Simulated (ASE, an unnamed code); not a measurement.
## Localised basis functions on rutile SnO2, size series (48 atoms)

Aim: test how closely localised support functions follow the reference on rutile SnO2, size series (48 atoms), and at what cost. A setting counts as converged where the r.m.s. difference of forces stays under 1 % of the r.m.s. force.

Method: Kohn-Sham DFT, PBE, PAW (set soft_2), plane waves, in the unnamed code.

### Step 1. The starting structure

The cell holds 48 atoms: 16 Sn and 32 O. Its edges and angles: a = 9.474 Å, b = 9.474 Å, c = 6.372 Å, α = 90.0°, β = 90.0°, γ = 90.0°. It derives from SnO2 (rutile), repeated 2×2×2. Rutile SnO2 (cell 4.737, 4.737, 3.186, 90, 90, 90), 2 x 2 x 2 conventional cells; ideal positions.

### Step 2. Plane-wave single point

The first run fixes the reference, at a cutoff of 420 eV.

Contents of input.yaml:

```yaml
crystal:
  lattice:
    - [9.474, 0.0, 0.0]
    - [0.0, 9.474, 0.0]
    - [0.0, 0.0, 6.372]
  atoms:
    - { symbol: Sn, position: [0.0, 0.0, 0.0] }
    - { symbol: Sn, position: [0.25, 0.25, 0.25] }
    - { symbol: O, position: [0.1535, 0.1535, 0.0] }
    - { symbol: O, position: [0.3465, 0.3465, 0.0] }
    - { symbol: O, position: [0.0965, 0.4035, 0.25] }
    - { symbol: O, position: [0.4035, 0.0965, 0.25] }
    - { symbol: Sn, position: [0.0, 0.0, 0.5] }
    - { symbol: Sn, position: [0.25, 0.25, 0.75] }
    - { symbol: O, position: [0.1535, 0.1535, 0.5] }
    - { symbol: O, position: [0.3465, 0.3465, 0.5] }
    - { symbol: O, position: [0.0965, 0.4035, 0.75] }
    - { symbol: O, position: [0.4035, 0.0965, 0.75] }
    - { symbol: Sn, position: [0.0, 0.5, 0.0] }
    - { symbol: Sn, position: [0.25, 0.75, 0.25] }
    - { symbol: O, position: [0.1535, 0.6535, 0.0] }
    - { symbol: O, position: [0.3465, 0.8465, 0.0] }
    - { symbol: O, position: [0.0965, 0.9035, 0.25] }
    - { symbol: O, position: [0.4035, 0.5965, 0.25] }
    - { symbol: Sn, position: [0.0, 0.5, 0.5] }
    - { symbol: Sn, position: [0.25, 0.75, 0.75] }
    - { symbol: O, position: [0.1535, 0.6535, 0.5] }
    - { symbol: O, position: [0.3465, 0.8465, 0.5] }
    - { symbol: O, position: [0.0965, 0.9035, 0.75] }
    - { symbol: O, position: [0.4035, 0.5965, 0.75] }
    - { symbol: Sn, position: [0.5, 0.0, 0.0] }
    - { symbol: Sn, position: [0.75, 0.25, 0.25] }
    - { symbol: O, position: [0.6535, 0.1535, 0.0] }
    - { symbol: O, position: [0.8465, 0.3465, 0.0] }
    - { symbol: O, position: [0.5965, 0.4035, 0.25] }
    - { symbol: O, position: [0.9035, 0.0965, 0.25] }
    - { symbol: Sn, position: [0.5, 0.0, 0.5] }
    - { symbol: Sn, position: [0.75, 0.25, 0.75] }
    - { symbol: O, position: [0.6535, 0.1535, 0.5] }
    - { symbol: O, position: [0.8465, 0.3465, 0.5] }
    - { symbol: O, position: [0.5965, 0.4035, 0.75] }
    - { symbol: O, position: [0.9035, 0.0965, 0.75] }
    - { symbol: Sn, position: [0.5, 0.5, 0.0] }
    - { symbol: Sn, position: [0.75, 0.75, 0.25] }
    - { symbol: O, position: [0.6535, 0.6535, 0.0] }
    - { symbol: O, position: [0.8465, 0.8465, 0.0] }
    - { symbol: O, position: [0.5965, 0.9035, 0.25] }
    - { symbol: O, position: [0.9035, 0.5965, 0.25] }
    - { symbol: Sn, position: [0.5, 0.5, 0.5] }
    - { symbol: Sn, position: [0.75, 0.75, 0.75] }
    - { symbol: O, position: [0.6535, 0.6535, 0.5] }
    - { symbol: O, position: [0.8465, 0.8465, 0.5] }
    - { symbol: O, position: [0.5965, 0.9035, 0.75] }
    - { symbol: O, position: [0.9035, 0.5965, 0.75] }
kpoints:
  mp_grid: { grid: [1, 1, 2] }
hamiltonian:
  xc: pbe
scf:
  occupations: { method: fixed }
output:
  forces: true
  stress: true
  populations: true
  dos:
    method: { smearing: { sigma: 0.08 } }
    de: 0.1
    projected: { site_lists: { O: [O], Sn: [Sn] } }
  eigenvalues: true
  write_density: true
  write_potential: true
  volumetric_format: npy
```

Started as:

```console
$ dft run input.yaml --threads 8 --pin off --max-ram 15872MiB --backend cpu --events-out ev --progress --plain --runs-dir out
```

Numbers of over 12 decimals in the logs are rounded to 6 here.

What it wrote:

```text
Engine: dft, aarch64-unknown-linux-gnu
Pseudopotentials: kind: paw
Pseudopotential: Sn, paw, valence charge 14, recommended cutoff 420 eV (normal), Sn.paw
Pseudopotential: O, paw, valence charge 6, recommended cutoff 420 eV (normal), O.paw
[... 5 lines on functional and potentials left out ...]
Crystal: 48 atoms, lattice volume = 571.930 Å³
Basis set: ecut = 420 eV, 11173 PW (Γ), exchange–correlation on 128×128×90 points (8 copies of the dense FFT grid, shifted against one another)
Bands: 256, of which v1, the nominal top of the filled ones, is band 208 counted from 1 (207 counted from 0)
Symmetry: 128 space group operations
Space group: P42/mnm (ITA 136), of the structure as read, at distance tolerance 8.3e-5 Å
k-points: 2
[... 5 lines on functional and potentials left out ...]
Initial density: superposition of atomic densities (neutral atoms: chi_scale 0, normalization atom), corrected by the library's trained network
Initial wavefunctions: pseudopotential atomic-orbital guess
Functional: x = pbe(κ = 0.804, μ = 0.219515), c = pbe(β = 0.066725)
SCF iter   1: F=—  HF=-114542.391809 eV  |F-HF|=—  |Δ(HF+E_count)|=         —  Δρ=1.14e-3  dr2=2.05e-3  ethr=1.77e-3  ⟨swp⟩=4.0  Hψ=1844  notcnv=0  defer=87
preconditioner: auto → Resta (q_TF=auto, 2.587 Å⁻¹)  ε∞=3.6  [insulator: Δε(μ)=1.287 eV  Ē_g=19.754 eV  n_scr=176 (ndim 8)  ℏωp=31.7 eV  f_vac=0.027  ε∞_Penn≈3.6]
SCF iter   2: F=—  HF=-114542.404046 eV  |F-HF|=—  |Δ(HF+E_count)|=   1.22e-2  Δρ=6.28e-4  dr2=9.02e-4  ethr=4.93e-7  ⟨swp⟩=3.0  Hψ=1132  notcnv=0  defer=89
SCF iter   3: F=—  HF=-114542.406662 eV  |F-HF|=—  |Δ(HF+E_count)|=   2.62e-3  Δρ=4.20e-4  dr2=7.79e-4  ethr=2.17e-7  ⟨swp⟩=2.0  Hψ=854  notcnv=0  defer=89
SCF iter   4: F=—  HF=-114542.406422 eV  |F-HF|=—  |Δ(HF+E_count)|=   2.40e-4  Δρ=1.26e-4  dr2=7.48e-5  ethr=1.87e-7  ⟨swp⟩=2.0  Hψ=622  notcnv=0  defer=85
SCF iter   5: F=—  HF=-114542.406358 eV  |F-HF|=—  |Δ(HF+E_count)|=   6.36e-5  Δρ=1.95e-5  dr2=1.38e-6  ethr=1.80e-8  ⟨swp⟩=3.0  Hψ=909  notcnv=0  defer=81
SCF iter   6: F=—  HF=-114542.406360 eV  |F-HF|=—  |Δ(HF+E_count)|=   1.79e-6  Δρ=9.26e-6  dr2=4.35e-7  ethr=3.31e-10  ⟨swp⟩=2.0  Hψ=644  notcnv=0  defer=81
SCF iter   7: F=-114542.406360 eV  HF=-114542.406360 eV  |F-HF|=4.40e-8  |Δ(HF+E_count)|=   7.16e-8  Δρ=2.98e-6  dr2=5.00e-8  ethr=2.40e-11  ⟨swp⟩=16.5  Hψ=3988  notcnv=0
SCF 1 converged in 7 iterations: F = -114542.406360 eV  dr2 = 5.00e-8
  greatest PAW one-centre occupation: 0.996 electrons in one spin orbital (limit 2), on the Sn atom at site 42 (counted from 0), in its partial waves of l = 2
SCF converged after 7 iterations
Free energy (F): -114542.406360 eV
Harris-Foulkes:  -114542.406360 eV  (|F-HF|=4.40e-8)
Internal energy: -114542.406360 eV  (E = F + TS)
E sigma→0 (E₀):  -114542.406360 eV
Fermi energy:    9.545743 eV
--- Per-component energies (eV) ---
  E_band       = -911.162419
  E_kinetic    = 8683.351370
  E_local      = -22877.011540  (includes V_loc(G=0)·N_el)
  E_nonlocal   = 1079.925200
  E_hartree    = 11926.479724
  E_xc         = -8438.883428
  E_vxc        = -4511.689966  (∫ρ·V_xc dr)
  E_paw        = -71445.633135  (= ΣΔE_a)
  E_vpaw       = -7138.782210  (= ΣTr[D̂ρ^β])
  E_aug_tail   = 0.080197  (compensation charges beyond the density's cutoff)
  E_ewald      = -33470.714747
  E_smearing   = -0.000000  (= −TS)
  E_closure    = -0.000000  (closes the sum)
  Σ components = -114542.406360   (vs F -114542.406360, Δ=0.00e0)
--- Forces (eV/Å), atoms counted from 1 ---
  atom   1  Sn     0.00000000    -0.00000000     0.00000000
  atom   2  Sn     0.00000000     0.00000000     0.00000000
  atom   3  O     -0.16867179    -0.16867179    -0.00000000
  atom   4  O      0.16867179     0.16867179    -0.00000000
  atom   5  O      0.16867179    -0.16867179     0.00000000
  atom   6  O     -0.16867179     0.16867179     0.00000000
  atom   7  Sn     0.00000000    -0.00000000     0.00000000
  atom   8  Sn    -0.00000000    -0.00000000    -0.00000000
  atom   9  O     -0.16867179    -0.16867179     0.00000000
  atom  10  O      0.16867179     0.16867179    -0.00000000
  atom  11  O      0.16867179    -0.16867179     0.00000000
  atom  12  O     -0.16867179     0.16867179     0.00000000
  atom  13  Sn     0.00000000    -0.00000000     0.00000000
  atom  14  Sn     0.00000000     0.00000000     0.00000000
[...]
atom  47  O      0.16867179    -0.16867179    -0.00000000
  atom  48  O     -0.16867179     0.16867179     0.00000000
  max |Σ_I F_I| component: 1.64e-15 eV/Å
--- Stress (GPa, compression-positive) ---
       10.085680       0.000000       0.000000
        0.000000      10.085680       0.000000
       -0.000000       0.000000      12.694920
  P = ⅓ Tr σ = 10.9554 GPa (109.554 kbar)
--- Band table (eV) ---
  k-point 0: bands = ["-11.5845", "-11.5111", "-11.5111", "-11.5111", [... 240 levels ...], "20.5243", "20.5243", "20.5350", "20.5350", "20.5350", "20.5350", "20.5670", "20.5670", "20.6086", "20.6086", "20.6171", "20.6171"]
  k-point 1: bands = ["-11.3081", "-11.3081", "-11.2477", "-11.2477", [... 240 levels ...], "19.1175", "19.1175", "19.1175", "19.1175", "19.1175", "19.1175", "20.1145", "20.1145", "20.1145", "20.1145", "20.5705", "20.5705"]
--- Löwdin populations: 48 sites ---
  site symbol       q [e]
     0     Sn     12.2427
     1     Sn     12.2427
     2      O      6.8123
[...]
47      O      6.8123
  spilling = 0.005106 (of n_electrons = 416.000000)
```

The job ended after 6.9 s (8 threads of Arm Neoverse V1, shared host; peak memory 1.6 GiB; 47 s of CPU time).

Reading the cycles: dr2 is the Hartree energy of the density residual (eV), the measure of convergence; HF is the Harris–Foulkes estimate of the energy, which meets the free energy F at convergence.

The run gave:

| Quantity | Value |
| --- | --- |
| free energy | -114542.4064 eV |
| free energy per atom | -2386.3001 eV/atom |
| SCF cycles | 7 |
| pressure | 10.96 GPa |
| r.m.s. force component | 0.1124 eV/Å |
| longest force | 0.2385 eV/Å |
| Fermi energy | 9.546 eV |
| gap (highest filled to lowest empty level) | 1.279 eV |
| spilling of the projection | 0.005106 |

Length of the force by element:

```csv
element,coordination,atoms,mean length of the force (eV/Å),spread,least,most
O,all,32,0.238,0,0.238,0.238
Sn,all,16,0,0,0,0
```

Löwdin charges by element (they lack the spilled electrons, 0.044 e an atom on average):

```
element  coordination  atoms  mean charge (e)  spread   least    most
      O           all     32           -0.812       0  -0.812  -0.812
     Sn           all     16             1.76       0    1.76    1.76
```

States in the cell by windows of 1 eV, zero at the Fermi level; the larger projections on atomic orbitals stand beside the total:

```
from (eV)  to (eV)  total   O p  Sn s  Sn p
      -14       -9    0.0   0.0   0.0   0.0
       -9       -8    4.2   2.4   1.5   0.1
       -8       -7    3.5   2.0   1.3   0.1
       -7       -6   19.4  11.6   5.6   0.8
       -6       -5   14.8  10.8   0.7   2.8
       -5       -4   13.6  10.3   0.5   2.4
       -4       -3   32.6  26.3   0.1   4.8
       -3       -2   24.0  20.5   0.4   1.8
       -2       -1   42.2  40.2   0.1   0.6
       -1        0   37.4  36.7   0.0   0.2
        0        1    0.4   0.4   0.0   0.0
        1        2    1.0   0.0   0.6   0.0
        2        3    0.0   0.0   0.0   0.0
        3        4    2.0   0.7   0.9   0.1
        4        5    7.9   2.3   3.5   0.8
```

The curve was stored every 0.10 eV, coarse against its broadening of 0.08 eV, so these counts are rough.

With fixed occupations the program's Fermi level is the highest filled level; weight inside the gap is the broadening of levels at its edges.

Between -22 and -14 eV lie 224 more states.

The levels nearest the highest filled one (over half full), pooled over k-points and spins:

```csv
level less the highest filled one (eV),occupation
-0.634,2
-0.634,2
-0.634,2
-0.501,2
-0.501,2
0,2
1.28,0
3.86,0
3.86,0
4.45,0
4.45,0
4.45,0
```

Valence density in the ab plane at fractional z = 0.000, with atoms of Sn and O within 0.2 Å of it. It is the smooth field of the valence electrons, not physical close to the nuclei.

Values in e/Å³, 13 rows by 16 columns, each cell a mean:
```
 6  1  0  0  0  0  1  4  6  1  0  0  0  0  1  4
 0  0  0  0  1  5  3  0  0  0  0  0  1  5  3  0
 0  0  0  0  1  3  2  0  0  0  0  0  1  3  2  0
 0  1  2  1  0  0  0  0  0  1  2  1  0  0  0  0
 0  2  6  3  0  0  0  0  0  2  6  3  0  0  0  0
 3  1  1  0  0  0  0  2  3  1  1  0  0  0  0  2
10  1  0  0  0  0  1  7 10  1  0  0  0  0  1  7
 1  0  0  0  1  2  1  1  1  0  0  0  1  2  1  1
 0  0  0  0  1  6  3  0  0  0  0  0  1  6  3  0
 0  0  0  0  0  1  1  0  0  0  0  0  0  1  1  0
 0  1  5  2  0  0  0  0  0  1  5  2  0  0  0  0
 1  1  4  2  0  0  0  0  1  1  4  2  0  0  0  0
 9  1  0  0  0  0  0  6  9  1  0  0  0  0  0  6
```
Columns run along a (9.5 Å), rows up along b (9.5 Å). Atoms in or near the plane, at fractional coordinates: Sn at (0.00, 0.00), O at (0.15, 0.15), O at (0.35, 0.35), Sn at (0.00, 0.50), O at (0.15, 0.65), O at (0.35, 0.85), Sn at (0.50, 0.00), O at (0.65, 0.15), O at (0.85, 0.35), Sn at (0.50, 0.50), O at (0.65, 0.65), O at (0.85, 0.85).

Electrostatic potential energy in the ab plane at fractional z = 0.000, with atoms of Sn and O within 0.2 Å of it. With pseudopotentials it is smooth inside the atoms' cores, unlike the true potential.

Values in eV, 13 rows by 16 columns, each cell a mean:
```
 13  -3  11  15  16  11   1   6  13  -3  11  15  16  11   1   6
  4  10  13  14   5 -26 -14   6   4  10  13  14   5 -26 -14   6
 15  15  14  12   5 -17  -2  15  15  15  14  12   5 -17  -2  15
 16  11  -6   3  11  13  15  15  16  11  -6   3  11  13  15  15
  9  -3 -31 -12  14  14  13   9   9  -3 -31 -12  14  14  13   9
  5  -2   3  12  15  13   4   1   5  -2   3  12  15  13   4   1
 27  -4  10  15  16  13  -2  18  27  -4  10  15  16  13  -2  18
 -1   3  12  15  12  -6  -3  -1  -1   3  12  15  12  -6  -3  -1
 12  13  14  13   1 -31 -16  12  12  13  14  13   1 -31 -16  12
 16  15  11  11  10   4  11  16  16  15  11  11  10   4  11  16
 14   2 -27 -10  12  13  14  14  14   2 -27 -10  12  13  14  14
  0  -1 -18   0  15  14   9   0   0  -1 -18   0  15  14   9   0
 22  -3  10  15  16  13  -1  13  22  -3  10  15  16  13  -1  13
```
Columns run along a (9.5 Å; values clipped at the 3rd and 97th percentile), rows up along b (9.5 Å). Atoms in or near the plane, at fractional coordinates: Sn at (0.00, 0.00), O at (0.15, 0.15), O at (0.35, 0.35), Sn at (0.00, 0.50), O at (0.15, 0.65), O at (0.35, 0.85), Sn at (0.50, 0.00), O at (0.65, 0.15), O at (0.85, 0.35), Sn at (0.50, 0.50), O at (0.65, 0.65), O at (0.85, 0.85).

Mean Löwdin charges: O -0.81, Sn +1.76 e (they miss 0.51 % of the electrons, so they add up to more than the cell's charge). The largest share in the top eV of filled states is O p (99 % of the projected weight), and in the lowest eV of empty states Sn s (65 % of the projected weight).

### Step 3. Structure statistics

These statistics describe the geometry on which the runs were made.

Density 7.00 g/cm³, 11.92 Å³ an atom.

Pair distribution functions g(r), in bins of 0.2 Å:

```csv
r (Å),total,O-O,O-Sn,Sn-Sn
2.00,4.41,0.00,9.90,0.00
2.20,0.00,0.00,0.00,0.00
2.40,0.00,0.00,0.00,0.00
2.60,0.48,1.07,0.00,0.00
2.80,0.00,0.00,0.00,0.00
3.00,2.96,6.65,0.00,0.00
3.20,0.94,1.41,0.00,2.82
3.40,0.54,1.21,0.00,0.00
3.60,0.99,0.00,2.23,0.00
3.80,1.80,0.00,2.00,8.20
4.00,0.00,0.00,0.00,0.00
4.20,1.97,1.25,3.19,0.00
4.40,0.00,0.00,0.00,0.00
4.60,0.88,1.30,0.67,0.00
4.80,1.94,1.27,2.44,2.55
5.00,1.49,2.21,1.15,0.00
5.20,0.23,0.52,0.00,0.00
5.40,0.88,1.97,0.00,0.00
5.60,0.80,0.00,1.80,0.00
5.80,1.53,1.74,0.00,6.83
6.00,1.43,1.59,1.62,0.00
6.20,0.67,0.00,1.49,0.00
6.40,0.55,0.35,0.70,0.70
6.60,0.71,0.64,0.64,1.27
6.80,0.82,1.84,0.00,0.00
7.00,0.77,0.00,1.73,0.00
7.20,1.10,0.82,1.67,0.00
7.40,2.08,2.09,2.08,2.06
```

Bonds by pair of elements; cutoffs follow the first minimum of g(r), held within bounds set by covalent radii, and pairs that aren't listed don't count as bonded:

```csv
pair A-B,cutoff (Å),bonds,mean length (Å),spread (Å),shortest (Å),B about A,A about B
O-Sn,2.48,96,2.05,0.002,2.05,3,6
```

How many atoms have how many bonded neighbours:

| element | mean | 3 | 6 |
| --- | --- | --- | --- |
| O | 3 | 32 | 0 |
| Sn | 6 | 0 | 16 |

Bond angles, per cent of each kind in bins of 5°:

```
angle (°)  O-Sn-O  Sn-O-Sn
    75–80    13.3      0.0
    80–85     0.0      0.0
    85–90    10.0      0.0
    90–95    43.3      0.0
   95–100     0.0      0.0
  100–105    13.3     33.3
  105–110     0.0      0.0
  110–115     0.0      0.0
  115–120     0.0      0.0
  120–125     0.0      0.0
  125–130     0.0     66.7
  130–135     0.0      0.0
  135–140     0.0      0.0
  140–145     0.0      0.0
  145–150     0.0      0.0
  150–155     0.0      0.0
  155–160     0.0      0.0
  160–165     0.0      0.0
  165–170     0.0      0.0
  170–175     0.0      0.0
  175–180    20.0      0.0
```

Bond angles (no mean is given where the spread exceeds 20°):

```csv
angle,count,mean (°),spread (°)
O-Sn-O,240,-,-
Sn-O-Sn,96,120,12.8
```

Rings of the network by King's shortest-path rule, up to 12 atoms, one path for each pair of neighbours; H, halogens, alkali and alkaline-earth atoms are left out, and the last column divides by all other atoms, bonded or not:

```csv
ring size (atoms),rings,per network atom
4,16,0.333
6,64,1.33
8,43,0.896
```

Counting bonds as in the table, all O atoms have 3 and all Sn atoms have 6 bonded neighbours. Rings of 6 atoms are the most common (52 % of those counted); sizes run from 4 to 8.

A closer look about O3, which bears the longest force: 13 atoms, nearest first, numbered in the order of the input, with positions taken from that point.

```csv
atom,x,y,z,distance (Å),bonds,Löwdin charge (e),Fx,Fy,Fz (eV/Å)
O3,0.00,0.00,0.00,0.00,3,-0.81,-0.169,-0.169,0.000
Sn2,0.91,0.91,1.59,2.05,6,1.76,0.000,0.000,0.000
Sn8,0.91,0.91,-1.59,2.05,6,1.76,0.000,0.000,0.000
Sn1,-1.45,-1.45,0.00,2.06,6,1.76,0.000,0.000,0.000
O4,1.83,1.83,0.00,2.59,3,-0.81,0.169,0.169,0.000
O5,-0.54,2.37,1.59,2.91,3,-0.81,0.169,-0.169,0.000
O6,2.37,-0.54,1.59,2.91,3,-0.81,-0.169,0.169,0.000
O11,-0.54,2.37,-1.59,2.91,3,-0.81,0.169,-0.169,0.000
O12,2.37,-0.54,-1.59,2.91,3,-0.81,-0.169,0.169,0.000
O17,-0.54,-2.37,1.59,2.91,3,-0.81,0.169,-0.169,0.000
O23,-0.54,-2.37,-1.59,2.91,3,-0.81,0.169,-0.169,0.000
O30,-2.37,-0.54,1.59,2.91,3,-0.81,-0.169,0.169,0.000
O36,-2.37,-0.54,-1.59,2.91,3,-0.81,-0.169,0.169,0.000
```

The column of bonds counts only the pairs O-Sn within 2.48 Å; other neighbours, such as metal atoms beside each other in a compound, aren't counted, and periodic images can show an atom twice.

(Continued in part 2 of 2.)

[Logs are printed without paths, hosts, clocks, repeated set-up lines and the standing remarks that a program may print on its own settings, such as how far it seeks lower states.]

[Hosts, paths, dates, database ids (printed as entryN), source tags and the programs' standing remarks are cut or masked in the printed files.]
